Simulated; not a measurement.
# Cl2 molecule: relaxation for a chemical potential

A reference phase for chemical potentials: Cl2 molecule.

Method: plane-wave PAW DFT, wPBEh; relaxation of a reference phase for chemical potentials; PAW set soft_1, in the unnamed code.

## Step 1: The structure

The cell holds 2 atoms: 2 Cl. Its edges and angles: a = 12.000 Å, b = 12.500 Å, c = 13.000 Å, α = 90.0°, β = 90.0°, γ = 90.0°. Vacuum lies along a, b and c.

Coordinates:

```cif
data_structure
_symmetry_space_group_name_H-M 'P 1'
_symmetry_Int_Tables_number 1
_cell_length_a 12.0000
_cell_length_b 12.5000
_cell_length_c 13.0000
_cell_angle_alpha 90.000
_cell_angle_beta 90.000
_cell_angle_gamma 90.000
_cell_volume 1950.00
loop_
_atom_site_label
_atom_site_type_symbol
_atom_site_fract_x
_atom_site_fract_y
_atom_site_fract_z
_atom_site_occupancy
Cl1 Cl 0.45000 0.47000 0.42350 1
Cl2 Cl 0.45000 0.47000 0.57650 1
```

## Step 2: Reference phase

The atoms that the input leaves free are moved downhill until their forces fall under the threshold; the cell stays fixed.

Cl.wpbeh/input.yaml

```yaml
crystal:
  lattice:
    - [12.0, 0.0, 0.0]
    - [0.0, 12.5, 0.0]
    - [0.0, 0.0, 13.0]
  atoms:
    - { symbol: Cl, position: [0.45, 0.47, 0.4234983843] }
    - { symbol: Cl, position: [0.45, 0.47, 0.5765016157] }
basis:
  ecutwfc: 420
  xc_grid: 2
hamiltonian:
  xc: wpbeh
  pseudopotentials: { kind: paw, paw: { folder: soft_1 } }
kpoints:
  mp_grid: { grid: [1, 1, 1] }
scf:
  occupations: { method: fixed }
  max_iter: 150
output:
  forces: true
relax:
  f_tol: 0.01
  max_steps: 60
checkpoint:
  write: "../Cl.wpbeh.run"
  compress: false
  write_wavefunctions: false
  write_every: 100000
```

On the command line:

```bash
dft run input.yaml --threads 8 --pin off --max-ram 13189MiB --backend cpu --events-out ev --progress --plain --runs-dir out
```

Numbers of over 12 decimals in the logs are rounded to 6 here.

Log:

```text
[... repeated set-up lines and file paths are left out, and long positions are rounded to six places ...]
Engine: dft, x86_64-unknown-linux-gnu
Pseudopotentials: kind: paw
Pseudopotential: Cl, paw, valence charge 7, recommended cutoff 420 eV (normal), soft_1/Cl.paw
Functional definition: wPBEh
  parameter a = 0.25
  parameter omega = 0.11/bohr
  exchange = wpbe_x - a*pbe_x_sr(omega) + a*exact_x_sr(omega)
  correlation = pbe_c
davidson cushion auto → on  (no smearing: the cushion is to keep the highest requested band from converging to the state above it; pin scf.eigensolver.cushion to override)
Crystal: 2 atoms, lattice volume = 1950.000 Å³
Basis set: ecut = 420 eV, 38063 PW (Γ), exchange–correlation on 162×180×180 points (8 copies of the dense FFT grid, shifted against one another)
Bands: 11, of which v1, the nominal top of the filled ones, is band 7 counted from 1 (6 counted from 0)
Symmetry: 8 space group operations
Space group: Pmmm (ITA 47), of the structure as read, at distance tolerance 1.2e-4 Å
k-points: 1
Non-local potential: Cl, projectors of the file, l = 0: 2, l = 1: 2, l = 2: 1
PAW form: soft (Blöchl's): semilocal exchange-correlation on the pseudo side does not see the compensation charge
PAW frozen core: Cl, regenerated for the run's functional, and the local potential with it (the file was generated under x = pbe(κ = 0.804, μ = 0.219515), c = pbe(β = 0.066725))
PAW one-centre angular grid: Cl, 110 points (default); XC on 64 Gauss nodes
Initial density: superposition of atomic densities (neutral atoms: chi_scale 0, normalization atom)
Initial wavefunctions: pseudopotential atomic-orbital guess
Functional: x = wpbeh, c = pbe(β = 0.066725), warm-up for x = wpbeh + 0.25 (exact − pbe) at short range (hse, ω = 0.207870 Å⁻¹), c = pbe(β = 0.066725); HSE06 as its authors and Libxc compose it (pw.x's `hse`: `xc: hse06`)
iter 1 solved again at ethr=5.36e-3 eV; its pass at ethr=1.00e-1 eV (dr2=7.51e-1 eV) is discarded
SCF iter   1: F=—  HF=-2160.653195 eV  |F-HF|=—  |Δ(HF+E_count)|=         —  Δρ=8.53e-3  dr2=7.83e-1  ethr=5.36e-3  ⟨swp⟩=12.0  Hψ=87  notcnv=0
preconditioner: auto → none  [insulator: Δε(μ)=3.548 eV  Ē_g=8.521 eV  n_scr=56 (ndim 8)  ℏωp=2.7 eV  f_vac=0.923]
SCF iter   2: F=—  HF=-2160.390676 eV  |F-HF|=—  |Δ(HF+E_count)|=   2.63e-1  Δρ=3.52e-3  dr2=1.24e-1  ethr=5.36e-3  ⟨swp⟩=5.0  Hψ=29  notcnv=0
iter 3 solved again at ethr=1.83e-5 eV; its pass at ethr=8.88e-4 eV (dr2=2.57e-3 eV) is discarded
SCF iter   3: F=—  HF=-2160.351077 eV  |F-HF|=—  |Δ(HF+E_count)|=   3.96e-2  Δρ=3.02e-4  dr2=1.73e-3  ethr=1.83e-5  ⟨swp⟩=9.0  Hψ=75  notcnv=0
eigensolver tolerance schedule: the retry pair's looser diagonalisation over-reported the residual by 0.48 of it (diagonalisation noise at 0.49 of the residual, at the tolerance the schedule requests for it); [...]
SCF iter   4: F=—  HF=-2160.350603 eV  |F-HF|=—  |Δ(HF+E_count)|=   4.74e-4  Δρ=8.73e-5  dr2=1.50e-4  ethr=1.24e-5  ⟨swp⟩=4.0  Hψ=35  notcnv=0
SCF iter   5: F=—  HF=-2160.350653 eV  |F-HF|=—  |Δ(HF+E_count)|=   5.01e-5  Δρ=2.36e-5  dr2=5.69e-6  ethr=1.07e-6  ⟨swp⟩=4.0  Hψ=37  notcnv=0  defer=2
SCF iter   6: F=—  HF=-2160.350654 eV  |F-HF|=—  |Δ(HF+E_count)|=   9.19e-7  Δρ=6.31e-6  dr2=5.66e-7  ethr=4.07e-8  ⟨swp⟩=4.0  Hψ=39  notcnv=0  defer=3
SCF iter   7: F=-2160.350654 eV  HF=-2160.350654 eV  |F-HF|=2.92e-8  |Δ(HF+E_count)|=   5.83e-8  Δρ=2.01e-6  dr2=6.79e-8  ethr=4.04e-9  ⟨swp⟩=3.0  Hψ=29  notcnv=0  defer=3
SCF 1 converged in 7 iterations: F = -2160.350654 eV  dr2 = 6.79e-8
  greatest PAW one-centre occupation: 0.910 electrons in one spin orbital (limit 2), on the Cl atom at site 1 (counted from 0), in its partial waves of l = 0
Initial density: handed on by an earlier stage of this run
Initial wavefunctions: those handed on with the density
Functional: x = wpbeh + 0.25 (exact − pbe) at short range (hse, ω = 0.207870 Å⁻¹), c = pbe(β = 0.066725); HSE06 as its authors and Libxc compose it (pw.x's `hse`: `xc: hse06`)
Exchange kernel: α = 0.2500, screened, ω = 0.2079 Å⁻¹, Wigner–Seitz truncation, v(0) = 990.6604 eV·Å³, q-mesh 1×1×1, nearest image of the exchange supercell L = 12.00 Å, pair-density grid 50×50×54, without the augmentation charges, whose exchange is taken in [...]
Frozen-core exchange: fock
iter 1 solved again at ethr=2.91e-5 eV; its pass at ethr=1.00e-1 eV (dr2=4.08e-3 eV) is discarded
SCF iter   1: F=—  HF=-2161.583476 eV  |F-HF|=—  |Δ(HF+E_count)|=         —  Δρ=6.68e-4  dr2=4.42e-3  ethr=2.91e-5  ⟨swp⟩=8.0  Hψ=79  notcnv=0
SCF iter   2: F=—  HF=-2161.581870 eV  |F-HF|=—  |Δ(HF+E_count)|=   1.61e-3  Δρ=2.88e-4  dr2=9.05e-4  ethr=2.87e-5  ⟨swp⟩=2.0  Hψ=26  notcnv=0
SCF iter   3: F=—  HF=-2161.584020 eV  |F-HF|=—  |Δ(HF+E_count)|=   2.15e-3  Δρ=7.97e-5  dr2=6.99e-5  ethr=5.23e-6  ⟨swp⟩=5.0  Hψ=36  notcnv=0
SCF iter   4: F=—  HF=-2161.583996 eV  |F-HF|=—  |Δ(HF+E_count)|=   2.31e-5  Δρ=1.24e-5  dr2=5.52e-6  ethr=4.63e-7  ⟨swp⟩=5.0  Hψ=38  notcnv=0
SCF iter   5: F=—  HF=-2161.584017 eV  |F-HF|=—  |Δ(HF+E_count)|=   2.07e-5  Δρ=1.04e-5  dr2=1.27e-6  ethr=2.90e-8  ⟨swp⟩=8.0  Hψ=45  notcnv=0
SCF iter   6: F=-2161.584016 eV  HF=-2161.584017 eV  |F-HF|=3.15e-7  |Δ(HF+E_count)|=   4.52e-7  Δρ=2.04e-6  dr2=1.06e-7  ethr=8.82e-9  ⟨swp⟩=3.0  Hψ=29  notcnv=0
SCF 2 stopped early in 6 iterations: F = -2161.584016 eV  dr2 = 1.06e-7
  Residual-converged pass: ⟨swp⟩=4.0  Hψ=33  notcnv=0  max |occ|·‖R‖ = 6.2e-6 eV (tolerance 6.7e-6 eV)  dr2=9.81e-8  dr2_onsite=7.23e-10  max |Δocc| = 0.0e0
hybrid outer 1: dexx = +2.738e-3 eV, tail = 2.55e-6 eV
SCF iter   1: F=—  HF=-2161.584002 eV  |F-HF|=—  |Δ(HF+E_count)|=         —  Δρ=2.69e-6  dr2=1.08e-7  ethr=9.10e-8  ⟨swp⟩=3.0  Hψ=29  notcnv=0
SCF iter   2: F=—  HF=-2161.584002 eV  |F-HF|=—  |Δ(HF+E_count)|=   1.90e-8  Δρ=1.35e-6  dr2=2.38e-8  ethr=6.08e-10  ⟨swp⟩=5.0  Hψ=37  notcnv=0  defer=2
SCF iter   3: F=—  HF=-2161.584002 eV  |F-HF|=—  |Δ(HF+E_count)|=   1.81e-8  Δρ=5.91e-7  dr2=1.31e-8  ethr=1.54e-10  ⟨swp⟩=6.0  Hψ=43  notcnv=0  defer=1
SCF iter   4: F=-2161.584002 eV  HF=-2161.584002 eV  |F-HF|=2.92e-10  |Δ(HF+E_count)|=   4.66e-9  Δρ=1.25e-7  dr2=4.15e-10  ethr=9.05e-11  ⟨swp⟩=4.0  Hψ=35  notcnv=0  defer=1
SCF 3 converged in 4 iterations: F = -2161.584002 eV  dr2 = 4.15e-10
  Residual-converged pass: ⟨swp⟩=4.0  Hψ=30  notcnv=0  max |occ|·‖R‖ = 8.8e-7 eV (tolerance 8.9e-7 eV)  dr2=4.23e-10  dr2_onsite=4.81e-12  max |Δocc| = 0.0e0
hybrid outer 2: dexx = +2.765e-8 eV, tail = 1.25e-9 eV, Δε = 1.09e-3 eV (about 2.61e-5 eV left of the loop's levels), ΔF = 6.09e-3 eV/Å (tail 5.01e-4)
relax step   1: F+E_penalty+E_count = -2161.58400157 eV  Δ(F+E_penalty+E_count) = +0.000e0 eV  max|allowed force component| = 1.780e-1 eV/Å  Δτ_max = 0.0000 Å  (17 SCF iters, accepted)
[... the SCF cycles and remarks between the steps are left out from here to the last step ...]
relax step   2: F+E_penalty+E_count = -2161.58476459 eV  Δ(F+E_penalty+E_count) = -7.630e-4 eV  max|allowed force component| = 4.259e-3 eV/Å  Δτ_max = 0.0042 Å  (8 SCF iters, dr2 threshold 1.98e-6 eV, accepted)
iter 1 solved again at ethr=1.64e-10 eV; its pass at ethr=1.00e-1 eV (dr2=2.30e-8 eV) is discarded
SCF iter   1: F=—  HF=-2161.584765 eV  |F-HF|=—  |Δ(HF+E_count)|=         —  Δρ=1.60e-6  dr2=3.46e-8  ethr=1.64e-10  ⟨swp⟩=8.0  Hψ=51  notcnv=0
SCF iter   2: F=-2161.584765 eV  HF=-2161.584765 eV  |F-HF|=4.96e-11  |Δ(HF+E_count)|=   7.57e-9  Δρ=5.83e-7  dr2=5.98e-9  ethr=1.64e-10  ⟨swp⟩=4.0  Hψ=38  notcnv=0  defer=3
SCF 6 converged in 2 iterations: F = -2161.584765 eV  dr2 = 5.98e-9
  Residual-converged pass: ⟨swp⟩=2.0  Hψ=22  notcnv=0  max |occ|·‖R‖ = 4.0e-6 eV (tolerance 6.7e-6 eV)  dr2=5.94e-9  dr2_onsite=3.03e-10  max |Δocc| = 0.0e0
hybrid outer 1: dexx = +4.049e-10 eV, tail = 6.44e-9 eV
SCF iter   1: F=—  HF=-2161.584765 eV  |F-HF|=—  |Δ(HF+E_count)|=         —  Δρ=5.82e-7  dr2=3.21e-9  ethr=2.30e-10  ⟨swp⟩=5.0  Hψ=32  notcnv=0
SCF iter   2: F=-2161.584765 eV  HF=-2161.584765 eV  |F-HF|=1.06e-10  |Δ(HF+E_count)|=  1.11e-10  Δρ=2.79e-7  dr2=5.60e-10  ethr=2.29e-11  ⟨swp⟩=3.0  Hψ=29  notcnv=0  defer=3
SCF 7 converged in 2 iterations: F = -2161.584765 eV  dr2 = 5.60e-10
  Residual-converged pass: ⟨swp⟩=4.0  Hψ=29  notcnv=0  max |occ|·‖R‖ = 8.1e-7 eV (tolerance 8.6e-7 eV)  dr2=5.84e-10  dr2_onsite=8.88e-11  max |Δocc| = 0.0e0
hybrid outer 2: dexx = +8.093e-12 eV, tail = 1.28e-9 eV, Δε = 3.18e-5 eV (about 1.33e-4 eV left of the loop's levels), ΔF = 1.75e-4 eV/Å (tail 1.38e-4)
relax step   3: F+E_penalty+E_count = -2161.58476459 eV  Δ(F+E_penalty+E_count) = -3.610e-9 eV  max|allowed force component| = 3.787e-3 eV/Å  Δτ_max = 0.0000 Å  (4 SCF iters, accepted)
hybrid SCF converged: 2 outer / 4 inner (+0 warm-up), last move |dexx| = 8.09e-12 eV, tail = 1.28e-9 eV
Stability not checked: this state was not tested for a lower state beside it, because the functional holds exact exchange (a hybrid, or Hartree-Fock), whose exchange loop this test does not read (fock_operator; see scf.lower_state_search)
Free energy (F): -2161.584765 eV
Harris-Foulkes:  -2161.584765 eV  (|F-HF|=1.06e-10)
Internal energy: -2161.584765 eV  (E = F + TS)
E sigma→0 (E₀):  -2161.584765 eV
Fermi energy:    -8.055539 eV
--- Per-component energies (eV) ---
  E_band       = -195.011961
  E_kinetic    = 303.246047
  E_local      = -1759.629194  (includes V_loc(G=0)·N_el)
  E_nonlocal   = 62.482639
  E_hartree    = 727.158074
  E_xc         = -170.808412
  E_vxc        = -183.688085  (∫ρ·V_xc dr)
  E_exx        = -30.017510  (= α·E_x^exact, valence–valence)
  E_paw        = -1332.668825  (= ΣΔE_a)
  E_vpaw       = -11.704663  (= ΣTr[D̂ρ^β])
  E_aug_tail   = 0.000215  (compensation charges beyond the density's cutoff)
  E_ewald      = 38.814063
  E_core_change = -0.161861  (= ΣΔE_core)
  E_smearing   = -0.000000  (= −TS)
  E_closure    = 0.000000  (closes the sum)
  Σ components = -2161.584765   (vs F -2161.584765, Δ=0.00e0)
--- Forces (eV/Å), atoms counted from 1 ---
  atom   1  Cl    -0.00000000    -0.00000000     0.00378739
  atom   2  Cl    -0.00000000    -0.00000000    -0.00378739
  max |Σ_I F_I| component: 8.27e-25 eV/Å
--- Band table (eV) ---
  k-point 0: bands = ["-25.7050", "-21.0049", "-12.7026", "-10.9912", "-10.9912", "-8.0555", "-8.0555", "-3.2670", "-0.1833"]
  guard bands above this table: 2 of the run's 11 bands. The solve was not asked for them (output.publish_guard_bands: true or output.eigenvalues: true publishes all)
--- Relaxed structure (3 steps of the walk, 3 accepted, 0 SCFs on fresh bases) ---
  F+E_penalty+E_count = -2161.58476459 eV   max|allowed force component| = 3.787e-3 eV/Å
  atoms:
    - { symbol: Cl, position: [0.45, 0.470000, 0.423819] }
    - { symbol: Cl, position: [0.45, 0.470000, 0.576181] }
```

Run time: 4.2 s. Hardware: 8 threads of AMD EPYC 9B45 (Zen 5), shared host; peak memory 1.6 GiB; 22 s of CPU time.

The steps of the relaxation:

```
step  energy less that of the first step (eV)  largest force component (eV/Å)
   1                                   0.0000                          0.1780
   2                                  -0.0008                          0.0043
   3                                  -0.0008                          0.0038
```

The run keeps the 8 symmetry operations that it works with, so distortions that break them were not tested.

Numbers from this step:

| Quantity | Value |
| --- | --- |
| energy per atom on the program's zero | -1080.7924 eV |

The relaxation ends 0.4 meV an atom lower, with a largest force component of 0.0038 eV/Å.

## Step 3: Results

```json
{
  "bond length": "1.981 Å"
}
```

**Reading.** The energy fell by 0.001 eV; the atoms end within 0.005 Å of the sites as typed. The energy per atom is on the program's own zero and has a meaning only in differences between runs alike.

[Logs are printed without paths, hosts, clocks, repeated set-up lines and the standing remarks that a program may print on its own settings, such as how far it seeks lower states.]

[Elemental Th, Pa, Ac and Ra were run at their measured lattice, without relaxation.]

[Hosts, paths, dates, database ids (printed as entryN), source tags and the programs' standing remarks are cut or masked in the printed files.]
